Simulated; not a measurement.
# Decaying states in the gap of YScIn2O6, part 3 of 3

A new crystal, YScIn2O6: structure, gap and complex bands. It is built by putting In for B in the YScB2O6 structure of space group R-3, with the volume rescaled by atomic radii. The parent structure comes from the Materials Project.

r2SCAN DFT, plane waves, PAW files (the session's first sound run).

So far, gap on path (eV): step 3 (band edges, r2SCAN) 3.37; step 5 (PBEsol, cutoff 420 eV) 2.77.

The structure was built from a prototype and need not be the compound's stable phase.

## 6. Complex bands at another level, cutoff 420 eV

This step: PBEsol DFT, plane waves, PAW files; complex bands by layer matching along the plane's normal.

The complex bands at that level, over its own gap, at (0, 0) and (-0.3073, -0.2083).

Contents of input.yaml:

```yaml
crystal:
  lattice:
    - [5.508349296, 0.0, 0.0]
    - [2.754174648, 4.770370423, 0.0]
    - [2.754174648, -1.590123474, 5.304126562]
  atoms:
    - { symbol: "Y", position: [0.0, 0.5, 0.5] }
    - { symbol: Sc, position: [0.0, 0.0, 0.0] }
    - { symbol: In, position: [0.6056302616, 0.6971848692, 0.0915546076] }
    - { symbol: In, position: [0.3943697384, 0.3028151308, 0.9084453924] }
    - { symbol: O, position: [0.8989673392, 0.379991198, 0.2099392249] }
    - { symbol: O, position: [0.1700519731, 0.7210414628, 0.2099392249] }
    - { symbol: O, position: [0.5111022379, 0.1089065641, 0.2099392249] }
    - { symbol: O, position: [0.8299480269, 0.2789585372, 0.7900607751] }
    - { symbol: O, position: [0.4888977621, 0.8910934359, 0.7900607751] }
    - { symbol: O, position: [0.1010326608, 0.620008802, 0.7900607751] }
kpoints:
  mp_grid: { grid: [6, 6, 6] }
scf:
  occupations: { method: fixed }
hamiltonian:
  xc: pbesol
output:
  eigenvalues: true
  transmission:
    leads: [[0, 0]]
    kpoints: [[0.0, 0.0], [-0.3073, -0.2083]]
    e_range: [-1.0, 3.77]
    de: 0.08
```

Launch:

```bash
$ dft run input.yaml --threads 2 --pin off --max-ram 4096MiB --backend cpu --events-out ev --progress --plain --runs-dir out
```

Numbers of over 12 decimals in the logs are rounded to 6 here.

The log of the run:

```text
[...]
Crystal: 10 atoms, lattice volume = 139.376 Å³
Basis set: ecut = 420 eV, 2723 PW (Γ)
Bands: 52, of which v1, the nominal top of the filled ones, is band 42 counted from 1 (41 counted from 0)
Symmetry: 6 space group operations
[...]
k-points: 40 of 216
[...]
SCF iter   1: F=—  HF=-20332.508201 eV  |F-HF|=—  |Δ(HF+E_count)|=         —  Δρ=1.37e-2  dr2=2.09e-1  ethr=1.77e-3  ⟨swp⟩=5.0  Hψ=7325  notcnv=0  defer=287
[...]
SCF iter   7: F=-20332.454224 eV  HF=-20332.454224 eV  |F-HF|=9.62e-9  |Δ(HF+E_count)|=   2.35e-7  Δρ=3.53e-6  dr2=3.04e-8  ethr=1.19e-10  ⟨swp⟩=11.9  Hψ=6763  notcnv=0
SCF 1 converged in 7 iterations: F = -20332.454224 eV  dr2 = 3.04e-8
[...]
transmission: 8 of 16 steps passed
transmission: 16 of 16 steps passed
SCF converged after 7 iterations
Free energy (F): -20332.454224 eV
[...]
Internal energy: -20332.454224 eV  (E = F + TS)
E sigma→0 (E₀):  -20332.454224 eV
Fermi energy:    7.347371 eV
[...]
--- Band table (eV; the first three rows and the last of 40) ---
  k-point 0: bands = [... 38 lower, 7.1952, 7.2115, 7.2115, 7.2144, 10.1388, 12.5981, 12.5981, 12.6494, ... 6 higher]
  k-point 1: bands = [... 38 lower, 7.1157, 7.1157, 7.2739, 7.2739, 10.4389, 12.6824, 12.6824, 12.6825, ... 6 higher]
  k-point 2: bands = [... 38 lower, 7.0742, 7.0742, 7.2994, 7.2994, 11.0610, 12.7108, 12.8333, 12.8333, ... 6 higher]
  k-point 39: bands = [... 38 lower, 6.8178, 7.0728, 7.1119, 7.2149, 12.1464, 12.1874, 12.7534, 12.8375, ... 6 higher]
--- Transmission ---
  basis      : 235 plane waves across, 8 finite elements along
  points     : 2, as listed
[...]
channels       : 0.000000e0 a spin
[...]
slowest decay  : 0.2865 /Å at (0.0000, 0.0000)
```

It took 56 s on 2 threads of Intel Xeon Platinum 8259CL at 2.50GHz (Skylake/Cascade Lake), shared host; peak memory 0.88 GiB.

This step gave:

```yaml
level_to_which_the_leads_are_filled: 1.396 eV from the Fermi level
decay_constant_at_the_filling_level_zone_centre: 0.2865 Å⁻¹
decay_constant_at_the_filling_level_slowest_listed_point: 0.2865 Å⁻¹
```

K parallel (0, 0); values up to 1.5 1/Å, a degenerate pair printed once or twice; energies at which all values exceed this have no row. Table of Im kz of the slowest decaying states by energy, zero at the highest filled level on the SCF mesh:

| energy (eV) | decay 1 (Å⁻¹) | decay 2 (Å⁻¹) | decay 3 (Å⁻¹) | decay 4 (Å⁻¹) |
| --- | --- | --- | --- | --- |
| -1.0000 | 0.275 | 0.538 | 0.538 | 1.34 |
| -0.7600 | 0.374 | 0.495 | 0.495 | 1.33 |
| -0.5200 | 0.412 | 0.412 | 0.436 | 1.31 |
| -0.2800 | 0.100 | 0.100 | 0.483 | 1.29 |
| -0.0400 | 0.105 | 0.132 | 0.201 | 0.521 |
| 0.2800 | 0.204 | 0.312 | 0.495 | 0.562 |
| 0.5200 | 0.242 | 0.363 | 0.588 | 0.588 |
| 0.7600 | 0.266 | 0.401 | 0.611 | 0.653 |
| 1.0000 | 0.281 | 0.431 | 0.631 | 0.703 |
| 1.2400 | 0.287 | 0.454 | 0.650 | 0.744 |
| 1.4800 | 0.285 | 0.472 | 0.667 | 0.779 |
| 1.7200 | 0.276 | 0.486 | 0.682 | 0.809 |
| 1.9600 | 0.259 | 0.497 | 0.698 | 0.835 |
| 2.2800 | 0.218 | 0.507 | 0.718 | 0.867 |
| 2.5200 | 0.167 | 0.510 | 0.733 | 0.889 |
| 2.7600 | 0.0593 | 0.511 | 0.750 | 0.910 |
| 3.0000 | 0.509 | 0.770 | 0.933 | 0.952 |
| 3.2400 | 0.504 | 0.797 | 0.903 | 0.959 |
| 3.4800 | 0.496 | 0.788 | 0.886 | 0.997 |

K parallel (-0.3073, -0.2083); values up to 1.5 1/Å, a degenerate pair printed once or twice; energies at which all values exceed this have no row. The Im kz of the slowest decaying states by energy, zero at the highest filled level on the SCF mesh:

| energy (eV) | decay 1 (Å⁻¹) | decay 2 (Å⁻¹) | decay 3 (Å⁻¹) | decay 4 (Å⁻¹) |
| --- | --- | --- | --- | --- |
| -1.00 | 0.0916 | 0.150 | 0.173 | 0.226 |
| -0.84 | 0.0328 | 0.185 | 0.197 | 0.228 |
| -0.60 | 0.0978 | 0.216 | 0.299 | 0.335 |
| -0.44 | 0.0379 | 0.0427 | 0.088 | 0.182 |
| -0.28 | 0.0681 | 0.165 | 0.221 | 0.309 |
| -0.04 | 0.194 | 0.218 | 0.245 | 0.316 |
| 0.12 | 0.245 | 0.254 | 0.292 | 0.335 |
| 0.36 | 0.316 | 0.359 | 0.377 | 0.433 |
| 0.52 | 0.344 | 0.401 | 0.417 | 0.460 |
| 0.68 | 0.366 | 0.432 | 0.449 | 0.482 |
| 0.92 | 0.392 | 0.467 | 0.488 | 0.506 |
| 1.08 | 0.406 | 0.484 | 0.511 | 0.518 |
| 1.24 | 0.417 | 0.498 | 0.513 | 0.545 |
| 1.48 | 0.429 | 0.514 | 0.514 | 0.580 |
| 1.64 | 0.435 | 0.516 | 0.521 | 0.597 |
| 1.80 | 0.440 | 0.517 | 0.526 | 0.612 |
| 2.04 | 0.443 | 0.518 | 0.529 | 0.630 |
| 2.20 | 0.444 | 0.518 | 0.528 | 0.639 |
| 2.36 | 0.443 | 0.517 | 0.523 | 0.642 |
| 2.60 | 0.440 | 0.511 | 0.516 | 0.644 |
| 2.76 | 0.436 | 0.497 | 0.514 | 0.644 |
| 3.00 | 0.400 | 0.494 | 0.514 | 0.641 |
| 3.16 | 0.355 | 0.504 | 0.514 | 0.637 |
| 3.32 | 0.304 | 0.508 | 0.514 | 0.633 |
| 3.56 | 0.206 | 0.509 | 0.513 | 0.623 |
| 3.72 | 0.0922 | 0.506 | 0.510 | 0.615 |

At the listed wavevectors the last open channel is at -0.04 eV and the next at +2.84 eV on the grid. At +1.40 eV, the grid energy nearest the filling level (the middle of the gap on the SCF mesh), the slowest state at the listed wavevectors decays with κ = 0.286 Å⁻¹, its amplitude falling by e over 3.5 Å; the first such run, plane (001), gave 0.323 Å⁻¹ over as many of its listed wavevectors.

## 7. The same cell, other settings

This step: r2SCAN DFT, plane waves, PAW files; complex bands by layer matching along the plane's normal; changed: output.transmission.e_range = [0, 2], output.transmission.de = 0.1.

This run repeats an earlier one, its twin (the complex run, plane (001)), with two settings changed (output.transmission.e_range, output.transmission.de; files written aside). It is meant to test what the energy window and step decide. Where the input is shown as a difference, that is against the step before, not the twin.

Edit input.yaml of step 6 so:

```diff
@@ -21,3 +21,3 @@
 hamiltonian:
-  xc: pbesol
+  xc: r2scan
 output:
@@ -26,4 +26,4 @@
     leads: [[0, 0]]
-    kpoints: [[0.0, 0.0], [-0.3073, -0.2083]]
-    e_range: [-1.0, 3.77]
-    de: 0.08
+    kpoints: [[0.0, 0.0], [-0.3177, -0.2135], [0.5, 0.0]]
+    e_range: [0, 2]
+    de: 0.1
```

The log of the run:

```text
[...]
Crystal: 10 atoms, lattice volume = 139.376 Å³
Basis set: ecut = 500 eV, 3523 PW (Γ), exchange–correlation on 180×180×192 points (64 copies of the dense FFT grid, shifted against one another)
Bands: 52, of which v1, the nominal top of the filled ones, is band 42 counted from 1 (41 counted from 0)
Symmetry: 6 space group operations
[...]
k-points: 40 of 216
[...]
SCF iter   1: F=—  HF=-20647.286194 eV  |F-HF|=—  |Δ(HF+E_count)|=         —  Δρ=1.31e-2  dr2=2.45e-1  dr2_τ=4.05e-1  ethr=1.77e-3  ⟨swp⟩=5.0  Hψ=6620  notcnv=0  defer=299
[...]
SCF iter   7: F=-20647.455474 eV  HF=-20647.455474 eV  |F-HF|=1.70e-9  |Δ(HF+E_count)|=   3.15e-7  Δρ=7.27e-6  dr2=9.38e-8  dr2_τ=8.08e-9  ethr=1.19e-10  ⟨swp⟩=10.4  Hψ=8712  notcnv=0
SCF 1 converged in 7 iterations: F = -20647.455474 eV  dr2 = 9.38e-8
[...]
transmission: 8 of 24 steps passed
transmission: 16 of 24 steps passed
transmission: 24 of 24 steps passed
SCF converged after 7 iterations
Free energy (F): -20647.455474 eV
[...]
Internal energy: -20647.455474 eV  (E = F + TS)
E sigma→0 (E₀):  -20647.455474 eV
Fermi energy:    7.116514 eV
[...]
--- Band table (eV; the first three rows and the last of 40) ---
  k-point 0: bands = [... 38 lower, 6.9578, 6.9699, 6.9865, 6.9865, 10.5072, 12.9530, 12.9530, 13.0052, ... 6 higher]
  k-point 1: bands = [... 38 lower, 6.8814, 6.8814, 7.0439, 7.0439, 10.8031, 13.0307, 13.0307, 13.0327, ... 6 higher]
  k-point 2: bands = [... 38 lower, 6.8407, 6.8407, 7.0702, 7.0702, 11.4467, 13.0813, 13.1708, 13.1708, ... 6 higher]
  k-point 39: bands = [... 38 lower, 6.5771, 6.8475, 6.8848, 6.9949, 12.5445, 12.5913, 13.1500, 13.1954, ... 6 higher]
--- Transmission ---
  basis      : 271 plane waves across, 8 finite elements along
  points     : 3, as listed
[...]
channels       : 0.000000e0 a spin
[...]
slowest decay  : 0.3230 /Å at (0.0000, 0.0000)
```

Run time: 46 s. Hardware: 2 threads; peak memory 1.3 GiB.

Numbers from this step:

- free energy: -20647.4555 eV
- Fermi energy: 7.117 eV
- gap on the k-mesh: 3.391 eV
- level to which the leads are filled: 1.695 eV from the Fermi level
- decay constant at the filling level, zone centre: 0.3230 Å⁻¹
- decay constant at the filling level, slowest listed point: 0.323 Å⁻¹

K parallel (0, 0); values up to 1.5 1/Å, a degenerate pair printed once or twice; energies at which all values exceed this have no row. Table of Im kz of the slowest decaying states by energy, zero at the highest filled level on the SCF mesh:

| energy (eV) | decay 1 (Å⁻¹) | decay 2 (Å⁻¹) | decay 3 (Å⁻¹) | decay 4 (Å⁻¹) |
| --- | --- | --- | --- | --- |
| 0.000 | 0.136 | 0.225 | 0.256 | 0.534 |
| 0.100 | 0.172 | 0.265 | 0.382 | 0.548 |
| 0.200 | 0.200 | 0.297 | 0.454 | 0.561 |
| 0.300 | 0.222 | 0.323 | 0.507 | 0.574 |
| 0.400 | 0.241 | 0.347 | 0.549 | 0.585 |
| 0.500 | 0.257 | 0.367 | 0.585 | 0.596 |
| 0.600 | 0.270 | 0.385 | 0.606 | 0.615 |
| 0.700 | 0.281 | 0.401 | 0.616 | 0.642 |
| 0.800 | 0.291 | 0.416 | 0.625 | 0.665 |
| 0.900 | 0.299 | 0.429 | 0.634 | 0.687 |
| 1.000 | 0.306 | 0.441 | 0.643 | 0.707 |
| 1.100 | 0.312 | 0.452 | 0.651 | 0.725 |
| 1.200 | 0.316 | 0.462 | 0.659 | 0.741 |
| 1.300 | 0.320 | 0.472 | 0.666 | 0.757 |
| 1.400 | 0.322 | 0.480 | 0.674 | 0.771 |
| 1.500 | 0.323 | 0.488 | 0.681 | 0.785 |
| 1.600 | 0.324 | 0.495 | 0.688 | 0.798 |
| 1.700 | 0.323 | 0.501 | 0.694 | 0.810 |
| 1.800 | 0.321 | 0.507 | 0.701 | 0.821 |
| 1.900 | 0.319 | 0.512 | 0.707 | 0.832 |
| 2.000 | 0.315 | 0.517 | 0.713 | 0.842 |

K parallel (-0.3177, -0.2135); values up to 1.5 1/Å, a degenerate pair printed once or twice; energies at which all values exceed this have no row. Im kz of the slowest decaying states against energy, zero at the highest filled level on the SCF mesh:

| energy (eV) | decay 1 (Å⁻¹) | decay 2 (Å⁻¹) | decay 3 (Å⁻¹) | decay 4 (Å⁻¹) |
| --- | --- | --- | --- | --- |
| 0.000 | 0.220 | 0.247 | 0.252 | 0.341 |
| 0.100 | 0.234 | 0.257 | 0.292 | 0.322 |
| 0.200 | 0.289 | 0.306 | 0.334 | 0.380 |
| 0.300 | 0.314 | 0.350 | 0.370 | 0.424 |
| 0.400 | 0.335 | 0.382 | 0.400 | 0.443 |
| 0.500 | 0.353 | 0.409 | 0.425 | 0.460 |
| 0.600 | 0.368 | 0.431 | 0.448 | 0.474 |
| 0.700 | 0.382 | 0.450 | 0.468 | 0.486 |
| 0.800 | 0.395 | 0.466 | 0.486 | 0.497 |
| 0.900 | 0.406 | 0.481 | 0.503 | 0.507 |
| 1.000 | 0.415 | 0.494 | 0.515 | 0.519 |
| 1.100 | 0.424 | 0.505 | 0.521 | 0.533 |
| 1.200 | 0.432 | 0.515 | 0.527 | 0.547 |
| 1.300 | 0.439 | 0.524 | 0.531 | 0.561 |
| 1.400 | 0.446 | 0.532 | 0.534 | 0.574 |
| 1.500 | 0.451 | 0.537 | 0.539 | 0.586 |
| 1.600 | 0.456 | 0.540 | 0.546 | 0.597 |
| 1.700 | 0.460 | 0.542 | 0.551 | 0.607 |
| 1.800 | 0.464 | 0.544 | 0.555 | 0.616 |
| 1.900 | 0.467 | 0.545 | 0.559 | 0.625 |
| 2.000 | 0.470 | 0.547 | 0.562 | 0.633 |

K parallel (0.5, 0); values up to 1.5 1/Å, a degenerate pair printed once or twice; energies at which all values exceed this have no row. The Im kz of the slowest decaying states by energy, zero at the highest filled level on the SCF mesh:

| energy (eV) | decay 1 (Å⁻¹) | decay 2 (Å⁻¹) | decay 3 (Å⁻¹) | decay 4 (Å⁻¹) |
| --- | --- | --- | --- | --- |
| 0.000 | 0.222 | 0.241 | 0.304 | 0.400 |
| 0.100 | 0.265 | 0.276 | 0.361 | 0.426 |
| 0.200 | 0.298 | 0.304 | 0.402 | 0.448 |
| 0.300 | 0.326 | 0.328 | 0.436 | 0.468 |
| 0.400 | 0.348 | 0.349 | 0.464 | 0.486 |
| 0.500 | 0.367 | 0.369 | 0.489 | 0.502 |
| 0.600 | 0.383 | 0.386 | 0.510 | 0.516 |
| 0.700 | 0.398 | 0.401 | 0.529 | 0.530 |
| 0.800 | 0.411 | 0.415 | 0.541 | 0.547 |
| 0.900 | 0.423 | 0.427 | 0.552 | 0.563 |
| 1.000 | 0.434 | 0.438 | 0.562 | 0.577 |
| 1.100 | 0.444 | 0.447 | 0.571 | 0.591 |
| 1.200 | 0.454 | 0.456 | 0.580 | 0.603 |
| 1.300 | 0.462 | 0.464 | 0.587 | 0.614 |
| 1.400 | 0.470 | 0.471 | 0.594 | 0.624 |
| 1.500 | 0.477 | 0.477 | 0.600 | 0.633 |
| 1.600 | 0.483 | 0.484 | 0.606 | 0.642 |
| 1.700 | 0.487 | 0.490 | 0.611 | 0.649 |
| 1.800 | 0.492 | 0.495 | 0.615 | 0.656 |
| 1.900 | 0.495 | 0.500 | 0.619 | 0.663 |
| 2.000 | 0.499 | 0.505 | 0.623 | 0.668 |

The least decay constant is 0.323 Å⁻¹ against 0.323 Å⁻¹ in the twin: no change within 1 %, at 0.50 times the CPU time.

## 8. What came out

| Quantity | Value |
| --- | --- |
| band gap | 3.37 eV |
| least decay constant at mid-gap, normal to (001) | 0.323 Å⁻¹ |
| least decay constant, PBEsol | 0.286 Å⁻¹ |

What this shows: With r2SCAN, the slowest decay at the wavevectors tried is κ = 0.323 Å⁻¹, normal to (001). Through such a film the transmission near mid-gap falls as exp(−2κd), a factor of ten every 3.6 Å. A free electron under a barrier of half the gap would need a mass of 0.24 mₑ to decay at this rate. With PBEsol the gap goes from 3.37 to 2.77 eV and the decay constant, over the first 2 listed wavevectors (which shift with the band edges), from 0.323 to 0.286 Å⁻¹. The compound is made up by substitution; its stability against other phases and against distortions of the cell's symmetry was not tested. r2SCAN still narrows gaps, if less than LDA and GGA do, so real decay constants are likely larger.

[Logs are printed without paths, hosts, clocks, repeated set-up lines and the standing remarks that a program may print on its own settings, such as how far it seeks lower states.]

[Hosts, paths, dates, database ids (printed as entryN), source tags and the programs' standing remarks are cut or masked in the printed files.]

[New means built here by substitution; the compound itself may be known and measured.]
